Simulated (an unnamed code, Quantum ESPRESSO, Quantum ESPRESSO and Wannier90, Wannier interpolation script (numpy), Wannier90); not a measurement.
# 1 ML Fe on Ta(001), 1 substrate layers: anomalous Hall and Nernst conductivities from Wannier functions

How large a transverse current does the Berry curvature of 1 ML Fe on Ta(001), 1 substrate layers drive, and how does it follow the filling?

Calculated with Quantum ESPRESSO and Wannier90; PBE, plane waves, spinors with spin–orbit coupling; Wannier interpolation.

Report form: the programs' logs are mostly left out.

## Step 1: Set-up

The cell holds 2 atoms: 1 Ta and 1 Fe. Its edges and angles: a = 3.303 Å, b = 3.303 Å, c = 15.335 Å, α = 90.0°, β = 90.0°, γ = 90.0°. pseudomorphic film on a typed substrate lattice, hard-sphere layer spacings, unrelaxed, 14 A of vacuum. Vacuum lies along c.

 

## Step 2: The state with spin–orbit coupling

Anomalous and spin Hall currents need spin–orbit coupling here, so the states are spinors from the start. The run fixes the density and the energy scale for the windows of the Wannier step. With the coupling on, the direction of the moments lowers the symmetry and decides which components may be finite.

Starting order: parallel moments, majority spin along (0.00, 0.00, 1.00).

File scf.in:

```
&control
  calculation = 'scf', prefix = 'w', outdir = './tmp', pseudo_dir = './pseudo'
/
&system
  ibrav = 0, nat = 2, ntyp = 2
  ecutwfc = 92
  occupations = 'smearing', smearing = 'fd', degauss = 0.003675
  nbnd = 55
  noncolin = .true., lspinorb = .true.
  starting_magnetization(2) = 0.262, angle1(2) = 0.0000, angle2(2) = 0.0000
/
&electrons
  conv_thr = 1e-09, mixing_beta = 0.7, mixing_mode = 'plain', electron_maxstep = 100
/
CELL_PARAMETERS angstrom
 3.30256000 0.00000000 0.00000000
 0.00000000 3.30256000 0.00000000
 0.00000000 0.00000000 15.33526000
ATOMIC_SPECIES
 Ta 1.0 Ta.upf
 Fe 1.0 Fe.upf
ATOMIC_POSITIONS crystal
 Ta 0.00000000 0.00000000 0.45646400
 Fe 0.50000000 0.50000000 0.54353600
K_POINTS automatic
 6 6 1 0 0 0
```

Started as:

```bash
OMP_NUM_THREADS=1 mpirun -n 2 pw.x -nk 2 -in scf.in > scf.out
```

Wall time 12 min (2 MPI ranks of Arm Neoverse V2, shared host); 24 min of CPU time.

Numbers from this step:

```yaml
fermi_energy: 0.0557 eV
magnetization: 0, 0, 1.62 μB
absolute_magnetization: 4.01 μB
```

Spin moment in the sphere by atom:

| atom | x (μB) | y (μB) | z (μB) | size |
| --- | --- | --- | --- | --- |
| Ta1 | 0.00 | 0.00 | -0.65 | 0.65 |
| Fe2 | 0.00 | 0.00 | 2.65 | 2.65 |

The run ends ferrimagnetic, in the typed pattern.

## Step 3: States along a path

A path that lies mostly off the mesh serves as the test of the interpolation.

File bands.in:

```
&control
  calculation = 'bands', prefix = 'w', outdir = './tmp', pseudo_dir = './pseudo', verbosity = 'low'
/
&system
  ibrav = 0, nat = 2, ntyp = 2
  ecutwfc = 92
  occupations = 'smearing', smearing = 'fd', degauss = 0.003675
  nbnd = 55
  noncolin = .true., lspinorb = .true.
  starting_magnetization(2) = 0.262, angle1(2) = 0.0000, angle2(2) = 0.0000
/
&electrons
  conv_thr = 1e-09, mixing_beta = 0.7, mixing_mode = 'plain', electron_maxstep = 100, diago_full_acc = .true.
/
CELL_PARAMETERS angstrom
 3.30256000 0.00000000 0.00000000
 0.00000000 3.30256000 0.00000000
 0.00000000 0.00000000 15.33526000
ATOMIC_SPECIES
 Ta 1.0 Ta.upf
 Fe 1.0 Fe.upf
ATOMIC_POSITIONS crystal
 Ta 0.00000000 0.00000000 0.45646400
 Fe 0.50000000 0.50000000 0.54353600
K_POINTS crystal_b
4
 0.00000000 0.00000000 0.00000000 10
 0.00000000 0.50000000 0.00000000 10
 0.50000000 0.50000000 0.00000000 10
 0.00000000 0.00000000 0.00000000 10
```

Started as:

```bash
OMP_NUM_THREADS=1 mpirun -n 2 pw.x -nk 2 -in bands.in > bands.out
```

The job ended after 6.9 min (2 MPI ranks; 14 min of CPU time).

## Step 4: Non-self-consistent run

This interface needs every point of a uniform mesh, without symmetry, and many empty states for the outer window.

File nscf.in:

```
&control
  calculation = 'nscf', prefix = 'w', outdir = './tmp', pseudo_dir = './pseudo', verbosity = 'low'
/
&system
  ibrav = 0, nat = 2, ntyp = 2
  ecutwfc = 92
  occupations = 'smearing', smearing = 'fd', degauss = 0.003675
  nbnd = 176
  noncolin = .true., lspinorb = .true.
  starting_magnetization(2) = 0.262, angle1(2) = 0.0000, angle2(2) = 0.0000
  nosym = .true., noinv = .true.
/
&electrons
  conv_thr = 1e-09, mixing_beta = 0.7, mixing_mode = 'plain', electron_maxstep = 100, diago_full_acc = .true.
/
CELL_PARAMETERS angstrom
 3.30256000 0.00000000 0.00000000
 0.00000000 3.30256000 0.00000000
 0.00000000 0.00000000 15.33526000
ATOMIC_SPECIES
 Ta 1.0 Ta.upf
 Fe 1.0 Fe.upf
ATOMIC_POSITIONS crystal
 Ta 0.00000000 0.00000000 0.45646400
 Fe 0.50000000 0.50000000 0.54353600
K_POINTS crystal
16
 0.0000000000 0.0000000000 0.0000000000 0.06250000
 0.0000000000 0.2500000000 0.0000000000 0.06250000
 0.0000000000 0.5000000000 0.0000000000 0.06250000
 ... (the rest of the uniform mesh)
```

Started as:

```bash
OMP_NUM_THREADS=1 mpirun -n 2 pw.x -nk 2 -in nscf.in > nscf.out
```

Run time: 16 min. Hardware: 2 MPI ranks.

## Step 5: The interface to Wannier90

Overlaps between neighbouring points give spreads and the position operator; the spin matrices serve the spin current.

File pw2wan.in:

```
&inputpp
  outdir = './tmp', prefix = 'w', seedname = 'w'
  write_mmn = .true., write_amn = .true., write_spn = .true., spn_formatted = .true.
/
```

Started as:

```bash
OMP_NUM_THREADS=1 mpirun -n 2 pw2wannier90.x -in pw2wan.in > pw2wannier90.out
```

Run time: 1.8 min. Hardware: 2 MPI ranks; 3.6 min of CPU time.

## Step 6: Wannier90

The subspace is chosen for smoothness across the zone with the frozen states kept; with no localisation steps the functions are the projections of the trial orbitals on that subspace.

File w.win:

```
num_wann = 36
num_bands = 160
exclude_bands = 1-16
dis_win_max = 31.53
dis_froz_max = 3.06
dis_num_iter = 100
dis_conv_tol = 1e-7
dis_mix_ratio = 0.8
num_iter = 0
conv_tol = 1e-6
conv_window = 4
num_print_cycles = 50
guiding_centres = true
spinors = true
spn_formatted = true
write_u_matrices = true
begin projections
f=0.000000,0.000000,0.456464:s;p;d
f=0.500000,0.500000,0.543536:s;p;d
end projections
begin unit_cell_cart
ang
 3.30256000 0.00000000 0.00000000
 0.00000000 3.30256000 0.00000000
 0.00000000 0.00000000 15.33526000
end unit_cell_cart
begin atoms_frac
Ta 0.00000000 0.00000000 0.45646400
Fe 0.50000000 0.50000000 0.54353600
end atoms_frac
mp_grid = 4 4 1
begin kpoints
 0.0000000000 0.0000000000 0.0000000000
 0.0000000000 0.2500000000 0.0000000000
 0.0000000000 0.5000000000 0.0000000000
 ... (the rest of the uniform mesh)
end kpoints
```

Started as:

```bash
OMP_NUM_THREADS=1 mpirun -n 2 wannier90.x w > wannier90.out
```

Wannier90's subspace iteration was stopped at its cap, which is common practice; the check of the interpolation is the first test of the model.

Numbers from this step:

| Quantity | Value |
| --- | --- |
| gauge-invariant spread | 34.02 Å² |
| diagonal spread | 0.06596 Å² |
| off-diagonal spread | 27.12 Å² |
| total spread | 61.20 Å² |

## Step 7: Check of the interpolation

Before any sum the model is held against the path.

File w.win:

```
(the same file with)
geninterp = true
```

Started as:

```bash
OMP_NUM_THREADS=1 postw90.x w > geninterp.out
```

Wannier model against the run's bands. The electronic bands at the labelled points (eV, zero at the Fermi level; # counts the bands kept):

| point | #10 | #11 | #12 | #13 | #14 | #15 | #16 | #17 |
| --- | --- | --- | --- | --- | --- | --- | --- | --- |
| Γ | -1.19 | -0.34 | -0.29 | -0.19 | -0.04 | 0.11 | 0.36 | 0.73 |
| halfway | -0.72 | -0.68 | -0.51 | -0.33 | 0.13 | 0.17 | 0.38 | 1.13 |
| X | -0.93 | -0.89 | -0.84 | -0.84 | 0.18 | 0.97 | 1.03 | 1.03 |
| halfway | -1.43 | -0.70 | -0.21 | -0.16 | -0.10 | 0.85 | 0.88 | 1.02 |
| M | -1.30 | -0.42 | -0.30 | 0.12 | 0.23 | 1.01 | 1.33 | 1.46 |
| halfway | -1.28 | -0.93 | -0.24 | 0.15 | 0.22 | 0.46 | 0.56 | 0.77 |
| Γ | -1.19 | -0.34 | -0.29 | -0.19 | -0.04 | 0.11 | 0.36 | 0.73 |

The same for DFT:

| point | #10 | #11 | #12 | #13 | #14 | #15 | #16 | #17 |
| --- | --- | --- | --- | --- | --- | --- | --- | --- |
| Γ | -1.19 | -0.34 | -0.29 | -0.19 | -0.04 | 0.11 | 0.36 | 0.73 |
| X | -0.93 | -0.89 | -0.84 | -0.84 | 0.18 | 0.97 | 1.03 | 1.03 |
| M | -1.30 | -0.42 | -0.30 | 0.12 | 0.23 | 1.01 | 1.33 | 1.46 |
| Γ | -1.19 | -0.34 | -0.29 | -0.19 | -0.04 | 0.11 | 0.36 | 0.73 |

This step gave:

```yaml
miss_along_the_path_near_the_fermi_energy_r_m_s: 0.0218 eV
miss_along_the_path_near_the_fermi_energy_largest: 0.116 eV
```

## Step 8: Hall conductivity by postw90

postw90 sums the same curvature point by point at zero temperature, here on a coarse mesh as a check of size and sign.

File w.win:

```
(the same file with)
berry = true
berry_task = ahc
berry_kmesh = 48 48 1
berry_curv_adpt_kmesh = 3
berry_curv_adpt_kmesh_thresh = 100
fermi_energy_min = -0.9443
fermi_energy_max = 1.0557
fermi_energy_step = 0.1
```

Started as:

```bash
OMP_NUM_THREADS=1 mpirun -n 2 postw90.x w > ahc.out
```

T = 0 K, mesh [48, 48, 1]. Table of anomalous Hall conductivity, xy by shift of the Fermi energy, zero at the Fermi energy typed for the model:

| shift of the Fermi energy (eV) | anomalous Hall conductivity, xy (e²/h) |
| --- | --- |
| -1.000 | -2.27 |
| -0.900 | 0.811 |
| -0.800 | 0.619 |
| -0.700 | 1.22 |
| -0.600 | 0.308 |
| -0.500 | -1.62 |
| -0.400 | 0.611 |
| -0.300 | -1.50 |
| -0.200 | 0.829 |
| -0.100 | -2.23 |
| 0.000 | 0.148 |
| 0.100 | 1.09 |
| 0.200 | -0.72 |
| 0.300 | 0.626 |
| 0.400 | 2.77 |
| 0.500 | 5.78 |
| 0.600 | 0.731 |
| 0.700 | 0.093 |
| 0.800 | 0.642 |
| 0.900 | 1.07 |
| 1.000 | 2.30 |

The scan is centred on the Fermi energy typed for the model. At zero temperature and on this coarse mesh it is a rough check: at zero shift it gives 0.148 against -0.176 from the script's dense sum, the other sign, so this small value isn't confirmed.

## Step 9: Sums over the zone

Now the model is summed over the zone. Several meshes show the convergence; the finer ones use the symmetry of the state to skip equivalent points.

A script takes Wannier90's subspace and gauge as they are, with no iterations of its own, and reads the exact spin matrices. Pairs of states closer than 0.02 eV are damped in the spin and orbital sums (the key broadening serves the optics alone). Meshes are rounded to multiples of the Wannier mesh, and the results are averaged over the point group, which imposes its zeros and equalities. The cell holds 15.3 Å along the normal, vacuum included. Logs give S/cm of that cell; tables and results give the sheet's conductance, and components with a current or field along the normal have no meaning. The axis is that of the majority spin, which the programs print as a positive magnetization.

File berry.in:

```
seed = w
model = wannier90
reduce_mesh = true
fermi_energy = 0.05575
temperature = 300
threads = 2
electrons = 13
moments = -0.000 -0.000 -0.653  0.000 -0.000 2.647
meshes = 48 48 1  104 104 1  160 160 1
outer_window = -6.17 31.53
frozen_window = -6.17 3.06
broadening = 0.2
plane = -0.5 -0.5 -0.0  1 0 0  0 1 0
plane_points = 61
node_window = 0.2
node_mesh = 14
```

Started as:

```bash
python berry.py berry.in
```

Elapsed: 15 s, on 2 threads; peak memory 0.24 GiB.

The model follows the run's bands within 1.5 eV of the Fermi energy to 22 meV r.m.s. and 116 meV at worst, inside the 50 and 400 meV that were set as limits.

On the meshes from coarse to fine the Hall conductance at 300 K reads -0.139, -0.180 and -0.176 e²/h. The last step changes it by about 2 %.

On the meshes from coarse to fine the spin Hall component z:xy at 300 K reads -0.290, -0.276 and -0.276 (hbar/e) e²/h. The last step changes it by under 1 %, so at the Fermi energy the sum has settled for this model.

T = 300 K, mesh [160, 160, 1]. The anomalous Hall conductivity, xy by shift of the Fermi energy, zero at the neutral filling:

shift of the Fermi energy (eV), anomalous Hall conductivity, xy (e²/h) and a bar from the least value:
```
    -1.50      -0.24 ########
    -1.40      -0.49 #######
    -1.30      -0.80 #####
    -1.20      -1.47 ##
    -1.10      -1.60 #
    -1.00      -1.81 
    -0.90       0.52 ############
    -0.80       0.75 #############
    -0.65       0.58 ############
    -0.55      -0.50 #######
    -0.45      -0.93 #####
    -0.35      -0.18 ########
    -0.25      -0.93 #####
    -0.15      -0.83 #####
    -0.05      -1.20 ###
     0.00      -0.18 #########
     0.05       0.51 ############
     0.15       0.33 ###########
     0.25      -0.11 #########
     0.35       1.39 #################
     0.45       3.95 ##############################
     0.55       3.91 ##############################
     0.65       0.05 ##########
     0.80       0.35 ###########
     0.90       0.89 ##############
     1.00       2.65 #######################
     1.10       2.57 #######################
     1.20       3.13 ##########################
     1.30       2.28 #####################
     1.40       0.34 ###########
     1.50      -1.17 ###
```

T = 300 K, mesh [160, 160, 1]. Anomalous Nernst conductivity, xy against shift of the Fermi energy, zero at the neutral filling:

| shift of the Fermi energy (eV) | anomalous Nernst conductivity, xy (nA/K) |
| --- | --- |
| -1.50 | -0.857 |
| -1.40 | 1.97 |
| -1.30 | 0.768 |
| -1.20 | 2.28 |
| -1.10 | 1.23 |
| -1.00 | -3.67 |
| -0.90 | -4.93 |
| -0.80 | 1.58 |
| -0.65 | 2.32 |
| -0.55 | 3.88 |
| -0.45 | -3.44 |
| -0.35 | 2.64 |
| -0.25 | -1.62 |
| -0.15 | 6.54 |
| -0.05 | -5.76 |
| 0.00 | -4.58 |
| 0.05 | -2.85 |
| 0.15 | 3.00 |
| 0.25 | -2.33 |
| 0.35 | -5.90 |
| 0.45 | -6.48 |
| 0.55 | 10.8 |
| 0.65 | 2.88 |
| 0.80 | 0.397 |
| 0.90 | -5.75 |
| 1.00 | -1.30 |
| 1.10 | 0.314 |
| 1.20 | -1.88 |
| 1.30 | 6.13 |
| 1.40 | 4.55 |
| 1.50 | 3.9 |

Bands and moments of 0 K. Anomalous Nernst conductivity, xy against T:

| T (K) | anomalous Nernst conductivity, xy (nA/K) |
| --- | --- |
| 50 | -0.443 |
| 100 | -1.09 |
| 150 | -1.95 |
| 200 | -2.94 |
| 300 | -4.58 |
| 400 | -5.21 |
| 500 | -5.10 |

T = 300 K, mesh [160, 160, 1]. The spin Hall conductivity, z:xy by shift of the Fermi energy, zero at the neutral filling:

| shift of the Fermi energy (eV) | spin Hall conductivity, z:xy ((hbar/e) e²/h) |
| --- | --- |
| -1.50 | 0.025 |
| -1.35 | 0.566 |
| -1.20 | 0.469 |
| -1.05 | -0.455 |
| -0.95 | 0.022 |
| -0.80 | 0.749 |
| -0.65 | 0.156 |
| -0.50 | -0.604 |
| -0.35 | -0.469 |
| -0.20 | -0.66 |
| -0.05 | -0.226 |
| 0.00 | -0.276 |
| 0.05 | -0.321 |
| 0.20 | -1.18 |
| 0.35 | -1.82 |
| 0.50 | -1.11 |
| 0.65 | 0.162 |
| 0.80 | 0.149 |
| 0.95 | -0.307 |
| 1.05 | -0.376 |
| 1.20 | -0.546 |
| 1.35 | 0.027 |
| 1.50 | 0.451 |

Sign(Ω) log10(1 + |Ω|/Å²), Ω along z of the filled states over k along [1.0, 0.0, 0.0] and k along [0.0, 1.0, 0.0].

Ten even steps from '0' (-1.39) to '9' (1.61), each cell a mean:
```
444013555555555555555555310444
432221145445555555544542122234
122344224466555555664422443221
122445557765555555567745544221
430455555655555555555555554034
553155555555555555545555552355
554486555643455554346555684455
544676554666543345666445676445
555665554379866668973355566655
555555555457533335744555556555
555555555436433334634555555555
555555555446433334634555555555
555555555457533335754555555555
555655554379866668973355566555
544565544665443345666445566445
554476555643445554346555684455
553145555545555555545555541355
430455555655555555556555554034
122445557766555555567745544221
122344224466655556664422443221
432221245445555555544542122234
444013555555555555555555310444
```
Columns: k along [1.0, 0.0, 0.0] from -0.5 to 0.5; rows upwards: k along [0.0, 1.0, 0.0] from -0.5 to 0.5.

## Step 10: Spin Hall conductivity by postw90

postw90 gives one component by its own formula, as a check of size and sign.

File w.win:

```
(the same file with)
berry = true
berry_task = shc
shc_method = qiao
berry_kmesh = 48 48 1
shc_alpha = 1
shc_beta = 2
shc_gamma = 3
kubo_adpt_smr = false
kubo_smr_fixed_en_width = 0.05
fermi_energy_min = -0.9443
fermi_energy_max = 1.0557
fermi_energy_step = 0.1
```

Started as:

```bash
OMP_NUM_THREADS=1 mpirun -n 2 postw90.x w > shc.out
```

T = 0 K, mesh [48, 48, 1]. Spin Hall conductivity, z:xy against shift of the Fermi energy, zero at the Fermi energy typed for the model:

| shift of the Fermi energy (eV) | spin Hall conductivity, z:xy ((hbar/e) e²/h) |
| --- | --- |
| -1.000 | -0.445 |
| -0.900 | 0.6 |
| -0.800 | 0.478 |
| -0.700 | 0.318 |
| -0.600 | -0.08 |
| -0.500 | -0.509 |
| -0.400 | -0.683 |
| -0.300 | -0.261 |
| -0.200 | -0.9 |
| -0.100 | -0.31 |
| 0.000 | -0.327 |
| 0.100 | -0.392 |
| 0.200 | -1.14 |
| 0.300 | -1.74 |
| 0.400 | -1.80 |
| 0.500 | -1.22 |
| 0.600 | -0.219 |
| 0.700 | 0.443 |
| 0.800 | 0.023 |
| 0.900 | -0.446 |
| 1.000 | -0.486 |

The scan is centred on the Fermi energy typed for the model. At zero temperature and on this coarse mesh it is a rough check: at zero shift it gives -0.327 against -0.276 from the script's dense sum.

## Step 11: By hand

The log gives -44.6 S/cm for a cell 15.34 Å high. A sheet's conductance is that value times the height: -44.6 S/cm × 15.34×10⁻⁸ cm = -0.683×10⁻⁵ S. One quantum is e²/h = 3.874×10⁻⁵ S, so the sheet carries -0.176 e²/h, whatever the vacuum.

## Step 12: Outcome

```yaml
state: ferrimagnetic
anomalous_hall_conductivity_at_300_k_sigma_xy: -0.176 e²/h
anomalous_nernst_conductivity_at_300_k_alpha_xy: -4.58 nA/K
spin_hall_conductivity_z_xy_spin_current_field_at_300_k: -0.276 (hbar/e) e²/h
wannier_functions: 36, miss along the path 22 meV r.m.s. near the Fermi energy
```

At 300 K the intrinsic Hall conductivity of the sheet is -0.176 e²/h. The spin Hall conductivity z:xy is -0.276 (hbar/e) e²/h. Within ±1.0 eV this spin Hall component is largest in size, about -1.8, with the Fermi energy shifted by 0.35 eV, and it changes sign in that range; away from zero shift the mesh wasn't checked. A shift of the Fermi energy by ±0.1 eV moves the largest component between -2.09 and 0.784 e²/h, so doping, disorder or another functional can change it much. The curve is so steep there that the model's miss of 22 meV alone stands for about 0.37 e²/h. The curvature on the map reaches about 82 Å². In the results only the spin Hall component with the spin along the moments is given; where spin–orbit splittings are small, it also hangs on the damping of close pairs (0.02 eV here). Only the intrinsic part is computed; wherever there are carriers, scattering adds side-jump and skew parts of either sign. The typed magnetic state was kept; it was not shown to be the lowest, and a real sample may order otherwise. The atoms were not relaxed.

[Logs and program files are shortened in this print: banners, set-up blocks, solver, clock and traceback lines can be left out without a mark of their own.]

[Logs are printed without paths, hosts, clocks, repeated set-up lines and the standing remarks that a program may print on its own settings, such as how far it seeks lower states.]

[Hosts, paths, dates, database ids (printed as entryN), source tags and the programs' standing remarks are cut or masked in the printed files.]

[Where a cell is said to come from a database of computed structures, the database is the Materials Project.]

[Lattice constants of own cells that a recipe calls measured were typed without a cited source.]

[This study's Quantum ESPRESSO runs used version 7.5.]
